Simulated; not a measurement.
# The BiCl3 monolayer between two gates

Aim: charge, voltage and capacitance of the BiCl3 monolayer in a field-effect set-up.

Calculated with an electronic-structure code; plane-wave DFT, PBE-D3(BJ), built-in PAW.

### Step 1. The structure

The cell holds 8 atoms: 6 Cl and 2 Bi. Its edges and angles: a = 6.191 Å, b = 6.191 Å, c = 36.623 Å, α = 90.0°, β = 90.0°, γ = 120.0°. Vacuum lies along c.

### Step 2. Relaxing the slab

The starting cell is a guess, so the in-plane lattice and the atoms are relaxed first, with the slab cut off from its images along the normal.

Input file input.yaml:

```yaml
crystal:
  lattice:
    - [6.191, 0.0, 0.0]
    - [-3.0955, 5.3615632748, 0.0]
    - [0.0, 0.0, 36.6230960004]
  atoms:
    - { symbol: Cl, position: [0.64, 0.0, 0.4614574366] }
    - { symbol: Cl, position: [0.0, 0.64, 0.4614574366] }
    - { symbol: Cl, position: [0.36, 0.36, 0.4614574366] }
    - { symbol: Bi, position: [0.3333333333, 0.6666666667, 0.5] }
    - { symbol: Bi, position: [0.6666666667, 0.3333333333, 0.5] }
    - { symbol: Cl, position: [0.36, 0.0, 0.5385425634] }
    - { symbol: Cl, position: [0.0, 0.36, 0.5385425634] }
    - { symbol: Cl, position: [0.64, 0.64, 0.5385425634] }
  periodic: [true, true, false]
kpoints:
  mp_grid: { grid: [6, 6, 1] }
hamiltonian:
  xc: pbe
  dispersion: d3bj
scf:
  occupations: { method: fermi_dirac, width: 0.05 }
  convergence: { dr2_threshold: 1.0e-09 }
relax:
  f_tol: 0.004
  max_steps: 90
  cell: {}
output:
  write_potential: true
  write_density: true
  volumetric_format: npy
```

Command:

```sh
dft run input.yaml --threads 4 --pin off --max-ram 12288MiB --backend cpu --events-out ev --progress --plain --runs-dir out
```

Numbers of over 12 decimals in the logs are rounded to 6 here.

Output:

```text
Warning: relax.cell: scf.convergence.dr2_threshold = 1e-9 eV is looser than the 4.86523922859e-10 eV advised for a relaxation that steers and ends on the stress (1e-10 eV for each atom of the cell: 8, times the square of relax.cell.stress_2d_tol = 0.05 N/m over 12.8 Å (the atoms' height at the walk's start and 5 Å past either face), 3.899e-2 GPa, over a crystal's default 0.05). What an SCF threshold leaves in a stress goes as its square root, and in the free energy as the threshold itself, and one threshold admits the most on a small cell: [figures from the program's tests cut] Set scf.convergence.dr2_threshold to 4.86523922859e-10 eV or tighter. [rest of the remark cut]
Engine: dft, aarch64-unknown-linux-gnu
Pseudopotentials: kind: paw
Pseudopotential: Cl, paw, valence charge 7, recommended cutoff 420 eV (normal), Cl.paw
Pseudopotential: Bi, paw, valence charge 15, recommended cutoff 420 eV (normal), Bi.paw
Functional definition: PBE
  parameter kappa = 0.804
  parameter beta = 0.066725
  exchange = pbe_x(kappa = kappa, mu = beta*pi^2/3)
  correlation = pbe_c(beta = beta)
Crystal: 8 atoms, lattice volume = 1215.646 Å³
Basis set: ecut = 420 eV, 23769 PW (Γ), exchange–correlation on 90×90×500 points (8 copies of the dense FFT grid, shifted against one another)
Bands: 44, of which v1, the nominal top of the filled ones, is band 36 counted from 1 (35 counted from 0)
Symmetry: 12 space group operations
Space group: P-31m (ITA 162), of the structure as read, at distance tolerance 1.1e-4 Å
k-points: 7 of 36
Non-local potential: Cl, projectors of the file, l = 0: 2, l = 1: 2, l = 2: 2
Non-local potential: Bi, projectors of the file, l = 0: 2, l = 1: 2, l = 2: 2, l = 3: 2
PAW form: soft (Blöchl's): semilocal exchange-correlation on the pseudo side does not see the compensation charge
PAW one-centre angular grid: Cl, 110 points (default); XC on 64 Gauss nodes
PAW one-centre angular grid: Bi, 590 points (default); XC on 64 Gauss nodes
Initial density: superposition of atomic densities (neutral atoms: chi_scale 0, normalization atom), corrected by the library's trained network
Initial wavefunctions: pseudopotential atomic-orbital guess
Functional: x = pbe(κ = 0.804, μ = 0.219515), c = pbe(β = 0.066725)
SCF iter   1: F=—  HF=-31273.738787 eV  |F-HF|=—  |Δ(HF+E_count)|=         —  Δρ=1.04e-3  dr2=1.38e-2  ethr=1.77e-3  ⟨swp⟩=20.4  Hψ=2269  notcnv=0
preconditioner: auto → Resta (q_TF=auto, 1.703 Å⁻¹)  ε∞=1.4  [insulator: Δε(μ)=3.374 eV  Ē_g=11.839 eV  σ=0.050 eV  W_gap=1.00  n_scr=108 (ndim 8)  ℏωp=7.7 eV  f_vac=0.817  D(μ)=0.00/eV (n_scr^D=0)  ε∞_Penn≈1.4  vacuum switching on, ρ_ref=1.0e-2 e/Å³]
SCF iter   2: F=—  HF=-31273.738475 eV  |F-HF|=—  |Δ(HF+E_count)|=   3.12e-4  Δρ=3.81e-4  dr2=1.15e-3  ethr=1.92e-5  ⟨swp⟩=3.4  Hψ=866  notcnv=0  defer=16
SCF iter   3: F=—  HF=-31273.739444 eV  |F-HF|=—  |Δ(HF+E_count)|=   9.68e-4  Δρ=1.59e-4  dr2=2.11e-4  ethr=1.60e-6  ⟨swp⟩=2.9  Hψ=688  notcnv=0  defer=16
SCF iter   4: F=—  HF=-31273.739896 eV  |F-HF|=—  |Δ(HF+E_count)|=   4.53e-4  Δρ=1.92e-5  dr2=3.77e-6  ethr=2.93e-7  ⟨swp⟩=2.6  Hψ=517  notcnv=0  defer=16
SCF iter   5: F=—  HF=-31273.739793 eV  |F-HF|=—  |Δ(HF+E_count)|=   1.04e-4  Δρ=7.03e-6  dr2=8.19e-7  ethr=5.23e-9  ⟨swp⟩=2.9  Hψ=654  notcnv=0  defer=16
SCF iter   6: F=—  HF=-31273.739793 eV  |F-HF|=—  |Δ(HF+E_count)|=   3.96e-8  Δρ=2.23e-6  dr2=7.20e-8  ethr=1.14e-9  ⟨swp⟩=3.1  Hψ=621  notcnv=0  defer=16
SCF iter   7: F=—  HF=-31273.739793 eV  |F-HF|=—  |Δ(HF+E_count)|=   4.20e-7  Δρ=9.94e-7  dr2=1.89e-8  ethr=9.99e-11  ⟨swp⟩=2.7  Hψ=601  notcnv=0  defer=16
SCF iter   8: F=—  HF=-31273.739793 eV  |F-HF|=—  |Δ(HF+E_count)|=   2.39e-8  Δρ=3.46e-7  dr2=1.01e-9  ethr=2.63e-11  ⟨swp⟩=2.9  Hψ=570  notcnv=0  defer=16
SCF iter   9: F=-31273.739793 eV  HF=-31273.739793 eV  |F-HF|=4.62e-10  |Δ(HF+E_count)|=   5.05e-9  Δρ=8.33e-8  dr2=6.46e-11  ethr=1.39e-12  ⟨swp⟩=11.4  Hψ=2477  notcnv=0
SCF 1 converged in 9 iterations: F = -31273.739793 eV  dr2 = 6.46e-11
  greatest PAW one-centre occupation: 0.992 electrons in one spin orbital (limit 2), on the Bi atom at site 4 (counted from 0), in its partial waves of l = 2
relax step   1: F+E_penalty+E_count = -31273.73979303 eV  Δ(F+E_penalty+E_count) = +0.000e0 eV  max|allowed force component| = 3.895e0 eV/Å  Δτ_max = 0.0000 Å  P = +17.433 N/m  Ω = 1215.646 Å³  fix = [c, alpha, beta]  reactions: c +0.000 N/m  (9 SCF iters, accepted)
Crystal: 8 atoms, lattice volume = 1250.587 Å³
Basis set: ecut = 420 eV, 24531 PW (Γ), exchange–correlation on 90×90×500 points (8 copies of the dense FFT grid, shifted against one another)
Initial density: handed on by an earlier stage of this run
Initial wavefunctions: those handed on with the density
iter 1 solved again at ethr=7.87e-4 eV; its pass at ethr=3.10e-3 eV (dr2=5.67e-1 eV) is discarded
SCF iter   1: F=—  HF=-31278.070713 eV  |F-HF|=—  |Δ(HF+E_count)|=         —  Δρ=3.97e-3  dr2=5.71e-1  ethr=7.87e-4  ⟨swp⟩=2.4  Hψ=1966  notcnv=0  defer=1
preconditioner: auto → Resta (q_TF=auto, 1.695 Å⁻¹)  ε∞=1.5  [insulator: Δε(μ)=3.812 eV  Ē_g=10.938 eV  σ=0.050 eV  W_gap=1.00  n_scr=108 (ndim 8)  ℏωp=7.6 eV  f_vac=0.810  D(μ)=0.00/eV (n_scr^D=0)  ε∞_Penn≈1.5  vacuum switching on, ρ_ref=8.7e-3 e/Å³]
SCF iter   2: F=—  HF=-31277.918951 eV  |F-HF|=—  |Δ(HF+E_count)|=   1.52e-1  Δρ=1.82e-3  dr2=6.45e-2  ethr=7.87e-4  ⟨swp⟩=4.0  Hψ=692  notcnv=0  defer=4
SCF iter   3: F=—  HF=-31277.908108 eV  |F-HF|=—  |Δ(HF+E_count)|=   1.08e-2  Δρ=8.13e-4  dr2=5.48e-3  ethr=8.95e-5  ⟨swp⟩=2.7  Hψ=579  notcnv=0  defer=4
SCF iter   4: F=—  HF=-31277.907965 eV  |F-HF|=—  |Δ(HF+E_count)|=   1.42e-4  Δρ=1.99e-4  dr2=4.30e-4  ethr=7.61e-6  ⟨swp⟩=3.0  Hψ=706  notcnv=0  defer=4
SCF iter   5: F=—  HF=-31277.907989 eV  |F-HF|=—  |Δ(HF+E_count)|=   2.30e-5  Δρ=5.81e-5  dr2=2.68e-5  ethr=5.97e-7  ⟨swp⟩=2.9  Hψ=625  notcnv=0  defer=4
SCF iter   6: F=—  HF=-31277.907964 eV  |F-HF|=—  |Δ(HF+E_count)|=   2.44e-5  Δρ=1.45e-5  dr2=2.20e-6  ethr=3.72e-8  ⟨swp⟩=3.3  Hψ=724  notcnv=0  defer=4
SCF iter   7: F=—  HF=-31277.907919 eV  |F-HF|=—  |Δ(HF+E_count)|=   4.55e-5  Δρ=2.90e-6  dr2=6.97e-8  ethr=3.06e-9  ⟨swp⟩=2.7  Hψ=519  notcnv=0  defer=4
SCF iter   8: F=—  HF=-31277.907919 eV  |F-HF|=—  |Δ(HF+E_count)|=   9.39e-8  Δρ=1.00e-6  dr2=9.44e-9  ethr=9.68e-11  ⟨swp⟩=2.7  Hψ=608  notcnv=0  defer=4
SCF iter   9: F=-31277.907919 eV  HF=-31277.907919 eV  |F-HF|=5.13e-10  |Δ(HF+E_count)|=   8.68e-9  Δρ=2.05e-7  dr2=5.47e-10  ethr=1.39e-12  ⟨swp⟩=10.0  Hψ=2876  notcnv=0
SCF 2 converged in 9 iterations: F = -31277.907919 eV  dr2 = 5.47e-10
[...]
relax step   6: F+E_penalty+E_count = -31279.18377446 eV  Δ(F+E_penalty+E_count) = -2.217e-3 eV  max|allowed force component| = 1.992e-2 eV/Å  Δτ_max = 0.0159 Å  P = -0.039 N/m  Ω = 1527.259 Å³  energy of the carried Pulay correction = -7.334e-3 eV  fix = [c, alpha, beta]  reactions: c -0.000 N/m  (7 SCF iters, accepted)
relax step   7: F+E_penalty+E_count = -31279.18409163 eV  Δ(F+E_penalty+E_count) = -3.172e-4 eV  max|allowed force component| = 3.655e-3 eV/Å  Δτ_max = 0.0065 Å  P = +0.017 N/m  Ω = 1529.792 Å³  energy of the carried Pulay correction = -7.387e-3 eV  fix = [c, alpha, beta]  reactions: c +0.000 N/m  (7 SCF iters, accepted)
relax step   8: F+E_penalty+E_count = -31279.19882841 eV  Δ(F+E_penalty+E_count) = -1.474e-2 eV  max|allowed force component| = 3.078e-3 eV/Å  Δτ_max = 0.0000 Å  P = +0.095 N/m  Ω = 1529.792 Å³  fix = [c, alpha, beta]  reactions: c +0.000 N/m  stress off target by 9.49e-2 N/m on what of the cell is left free  SCF on the basis re-selected at this cell (its energy is not comparable with the rows above)  (6 SCF iters)
relax step   9: F+E_penalty+E_count = -31279.19970717 eV  Δ(F+E_penalty+E_count) = -8.788e-4 eV  max|allowed force component| = 3.096e-3 eV/Å  Δτ_max = 0.0076 Å  P = +0.018 N/m  Ω = 1539.899 Å³  energy of the carried Pulay correction = -1.441e-4 eV  fix = [c, alpha, beta]  reactions: c +0.000 N/m  (7 SCF iters, accepted)
relax step  10: F+E_penalty+E_count = -31279.19977999 eV  Δ(F+E_penalty+E_count) = -7.282e-5 eV  max|allowed force component| = 5.418e-5 eV/Å  Δτ_max = 0.0060 Å  P = +0.000 N/m  Ω = 1545.029 Å³  energy of the carried Pulay correction = -2.186e-4 eV  fix = [c, alpha, beta]  reactions: c +0.000 N/m  (6 SCF iters, accepted)
iter 1 solved again at ethr=4.59e-7 eV; its pass at ethr=3.10e-3 eV (dr2=3.30e-4 eV) is discarded
SCF iter   1: F=—  HF=-31279.198987 eV  |F-HF|=—  |Δ(HF+E_count)|=         —  Δρ=1.69e-5  dr2=1.36e-7  ethr=4.59e-7  ⟨swp⟩=5.7  Hψ=3154  notcnv=0
eigensolver tolerance schedule: the retry pair's looser diagonalisation over-reported the residual by 2429.10 of it (diagonalisation noise at 0.56 of the residual, at the tolerance the schedule requests for it); recorded, not acted on — ethr = c·dr2/N_el stays at c = 1.0e-1
preconditioner: auto → Resta (q_TF=auto, 1.637 Å⁻¹)  ε∞=1.5  [insulator: Δε(μ)=3.418 eV  Ē_g=10.041 eV  σ=0.050 eV  W_gap=1.00  n_scr=108 (ndim 8)  ℏωp=6.8 eV  f_vac=0.815  D(μ)=0.00/eV (n_scr^D=0)  ε∞_Penn≈1.5  vacuum switching on, ρ_ref=7.3e-3 e/Å³]
SCF iter   2: F=—  HF=-31279.199554 eV  |F-HF|=—  |Δ(HF+E_count)|=   5.68e-4  Δρ=8.42e-6  dr2=3.99e-8  ethr=1.89e-10  ⟨swp⟩=4.4  Hψ=1043  notcnv=0
SCF iter   3: F=—  HF=-31279.199883 eV  |F-HF|=—  |Δ(HF+E_count)|=   3.29e-4  Δρ=3.03e-6  dr2=1.09e-8  ethr=5.54e-11  ⟨swp⟩=4.0  Hψ=726  notcnv=0
iter 4 met the thresholds in force, and the SCF goes on: an eigenvalue changes by 3.03 meV, over its tolerance of 1.04 meV (output.eigenvalues, Limitations)
SCF iter   4: F=-31279.199986 eV  HF=-31279.199979 eV  |F-HF|=6.23e-6  |Δ(HF+E_count)|=   9.61e-5  Δρ=4.14e-7  dr2=2.22e-10  ethr=1.39e-12  ⟨swp⟩=22.0  Hψ=2967  notcnv=0
SCF iter   5: F=-31279.199986 eV  HF=-31279.199986 eV  |F-HF|=2.24e-8  |Δ(HF+E_count)|=   6.21e-6  Δρ=4.27e-8  dr2=3.42e-11  ethr=1.00e-12  ⟨swp⟩=13.3  Hψ=2195  notcnv=0
SCF 11 converged in 5 iterations: F = -31279.199986 eV  dr2 = 3.42e-11
relax step  11: F+E_penalty+E_count = -31279.19998563 eV  Δ(F+E_penalty+E_count) = -2.056e-4 eV  max|allowed force component| = 6.887e-5 eV/Å  Δτ_max = 0.0000 Å  P = -0.000 N/m  Ω = 1545.029 Å³  fix = [c, alpha, beta]  reactions: c -0.000 N/m  stress off target by 1.95e-4 N/m on what of the cell is left free  SCF on the basis re-selected at this cell (its energy is not comparable with the rows above)  (5 SCF iters)
basis re-selected at this cell: Δ(F+E_penalty+E_count) = -2.056e-4 eV, ΔP = -0.000 N/m vs the last step (what re-selecting the basis moved, of the pressure what is left beyond the Pulay correction that the steps carried, after the strain that the cell walked since its last selection, with what the two solves' SCF thresholds leave and, on support functions, any second-order correction that the steps lacked; it is no m [...]
WARN: The output density's exchange-correlation potential varies sharply where the density is thin. Do not read a vacuum level from v_tot or v_xc, or from such a field of the output density. On a cell that repeats whose density bears no net charge and no dipole along the vacuum's axis use v_es (v_loc + v_h of the components); under efield.dipole_correction with no amplitude use v_es + v_field, which holds any externa [...]
SCF converged after 5 iterations
an eigenvalue changed by more than its tolerance at an iteration that met the thresholds in force, so the SCF went on 1 time: the last check found none over its tolerance
Free energy (F): -31279.199986 eV
Harris-Foulkes:  -31279.199986 eV  (|F-HF|=2.24e-8)
Internal energy: -31279.199986 eV  (E = F + TS)
E sigma→0 (E₀):  -31279.199986 eV
Fermi energy:    -5.978110 eV
--- Per-component energies (eV) ---
  E_band       = -1242.973257
  E_kinetic    = 1562.266387
  E_local      = -90706.484621  (includes V_loc(G=0)·N_el)
  E_nonlocal   = 1298.035178
  E_hartree    = 44086.870249
  E_xc         = -945.113018
  E_vxc        = -1019.199587  (∫ρ·V_xc dr)
  E_paw        = -25279.566622  (= ΣΔE_a)
  E_vpaw       = -551.331983  (= ΣTr[D̂ρ^β])
  E_aug_tail   = -0.000290  (compensation charges beyond the density's cutoff)
  E_ewald      = 38705.948786
  E_disp       = -1.156035  (pairwise vdW)
  E_smearing   = -0.000000  (= −TS)
  E_closure    = 0.000000  (closes the sum)
  Σ components = -31279.199986   (vs F -31279.199986, Δ=0.00e0)
--- Forces (eV/Å), atoms counted from 1 ---
  atom   1  Cl    -0.00006887    -0.00000000     0.00001508
  atom   2  Cl     0.00003443    -0.00005964     0.00001508
  atom   3  Cl     0.00003443     0.00005964     0.00001508
  atom   4  Bi     0.00000000     0.00000000     0.00000000
  atom   5  Bi     0.00000000    -0.00000000     0.00000000
  atom   6  Cl     0.00006887    -0.00000000    -0.00001508
  atom   7  Cl    -0.00003443     0.00005964    -0.00001508
  atom   8  Cl    -0.00003443    -0.00005964    -0.00001508
  max |Σ_I F_I| component: 4.62e-18 eV/Å
--- 2D stress c σ (N/m, compression-positive) ---
       -0.000195      -0.000000      -0.000000
       -0.000000      -0.000195      -0.000000
       -0.000000      -0.000000      -0.000000
  P = ½ c Tr σ = -0.0002 N/m
--- Band table (eV; the first three rows and the last of 7) ---
  k-point 0: bands = [... 32 lower, -8.3926, -8.3926, -7.9426, -7.7750, -4.3519, -3.4153, -3.4153, -3.0171, ... 4 higher]
  k-point 1: bands = [... 32 lower, -8.4064, -8.3972, -7.8591, -7.7698, -4.2132, -3.4460, -3.4222, -3.0527, ... 4 higher]
  k-point 2: bands = [... 32 lower, -8.4345, -8.4150, -7.8132, -7.7752, -3.9870, -3.5189, -3.4379, -3.0988, ... 4 higher]
  k-point 6: bands = [... 32 lower, -8.3876, -8.3876, -7.8366, -7.8366, -3.8639, -3.8639, -3.3855, -3.0324, ... 4 higher]
--- Relaxed structure (9 steps of the walk, 9 accepted, 2 SCFs on fresh bases) ---
  F+E_penalty+E_count = -31279.19998563 eV   max|allowed force component| = 6.887e-5 eV/Å   (the final SCF, on the basis selected at the relaxed cell)
  cell:  # Å, volume = 1545.0294 Å³
    - [6.979520, 0, 0]
    - [-3.489760, 6.044441, 0]
    - [0, 0, 36.6230960004]
  atoms:
    - { symbol: Cl, position: [0.645671, -1.2941922995671478e-18, 0.457475] }
    - { symbol: Cl, position: [5.551115123125783e-17, 0.645671, 0.457475] }
    - { symbol: Cl, position: [0.354329, 0.354329, 0.457475] }
    - { symbol: Bi, position: [0.333333, 0.666667, 0.500000] }
    - { symbol: Bi, position: [0.666667, 0.333333, 0.500000] }
    - { symbol: Cl, position: [0.354329, -1.2941922995671432e-18, 0.542525] }
    - { symbol: Cl, position: [-5.551115123125783e-17, 0.354329, 0.542525] }
    - { symbol: Cl, position: [0.645671, 0.645671, 0.542525] }
```

The job ended after 88 s (4 threads of Arm Neoverse V2, shared host; peak memory 2.3 GiB).

Relaxation path:

| step | energy less that of the first step (eV) | largest force component (eV/Å) | volume (Å³) |
| --- | --- | --- | --- |
| 1 | 0.0000 | 3.8950 | 1215.65 |
| 2 | -4.1681 | 1.2343 | 1250.59 |
| 3 | -5.1630 | 0.3637 | 1353.05 |
| 4 | -5.4117 | 0.0446 | 1461.26 |
| 5 | -5.4418 | 0.0320 | 1512.45 |
| 6 | -5.4440 | 0.0199 | 1527.26 |
| 7 | -5.4443 | 0.0037 | 1529.79 |
| 8* | -5.4590 | 0.0031 | 1529.79 |
| 9 | -5.4599 | 0.0031 | 1539.90 |
| 10 | -5.4600 | 0.0001 | 1545.03 |
| 11* | -5.4602 | 0.0001 | 1545.03 |

Relaxation steps marked * repeat the geometry before them on a plane-wave basis chosen anew for their cell, so energy and pressure can jump there.

The run keeps the 12 symmetry operations that it works with, so distortions that break them were not tested.

| cell as run | before | after | change |
| --- | --- | --- | --- |
| a (Å) | 6.191 | 6.980 | +12.7 % |
| b (Å) | 6.191 | 6.980 | +12.7 % |

The atoms that moved most (Å, along periodic axes as changes of fractional coordinates times the final cell, across vacuum about the mean position):

| atom | dx | dy | dz | length |
| --- | --- | --- | --- | --- |
| Cl1 | 0.040 | 0.000 | -0.146 | 0.151 |
| Cl2 | -0.020 | 0.034 | -0.146 | 0.151 |
| Cl3 | -0.020 | -0.034 | -0.146 | 0.151 |
| Cl8 | 0.020 | 0.034 | 0.146 | 0.151 |
| Cl7 | 0.020 | -0.034 | 0.146 | 0.151 |
| Cl6 | -0.040 | 0.000 | 0.146 | 0.151 |

Final coordinates:

```cif
data_structure
_symmetry_space_group_name_H-M 'P 1'
_symmetry_Int_Tables_number 1
_cell_length_a 6.9795
_cell_length_b 6.9795
_cell_length_c 36.6231
_cell_angle_alpha 90.000
_cell_angle_beta 90.000
_cell_angle_gamma 120.000
_cell_volume 1545.03
loop_
_atom_site_label
_atom_site_type_symbol
_atom_site_fract_x
_atom_site_fract_y
_atom_site_fract_z
_atom_site_occupancy
Cl1 Cl 0.64567 0.00000 0.45748 1
Cl2 Cl 0.00000 0.64567 0.45748 1
Cl3 Cl 0.35433 0.35433 0.45748 1
Bi4 Bi 0.33333 0.66667 0.50000 1
Bi5 Bi 0.66667 0.33333 0.50000 1
Cl6 Cl 0.35433 0.00000 0.54252 1
Cl7 Cl 0.00000 0.35433 0.54252 1
Cl8 Cl 0.64567 0.64567 0.54252 1
```

Numbers from this step:

| Item | Value |
| --- | --- |
| gap on the k-mesh | 3.418 eV |

The lattice constant a goes from 6.191 to 6.980 Å.

(Continued in part 2 of 3.)

[Logs are printed without paths, hosts, clocks, repeated set-up lines and the standing remarks that a program may print on its own settings, such as how far it seeks lower states.]

[Hosts, paths, dates, database ids (printed as entryN), source tags and the programs' standing remarks are cut or masked in the printed files.]

[Maps of the electrostatic potential energy from the program leave out the sawtooth potential of an applied field or a dipole correction, so their vacuum need not be flat; planar profiles and work functions include it.]
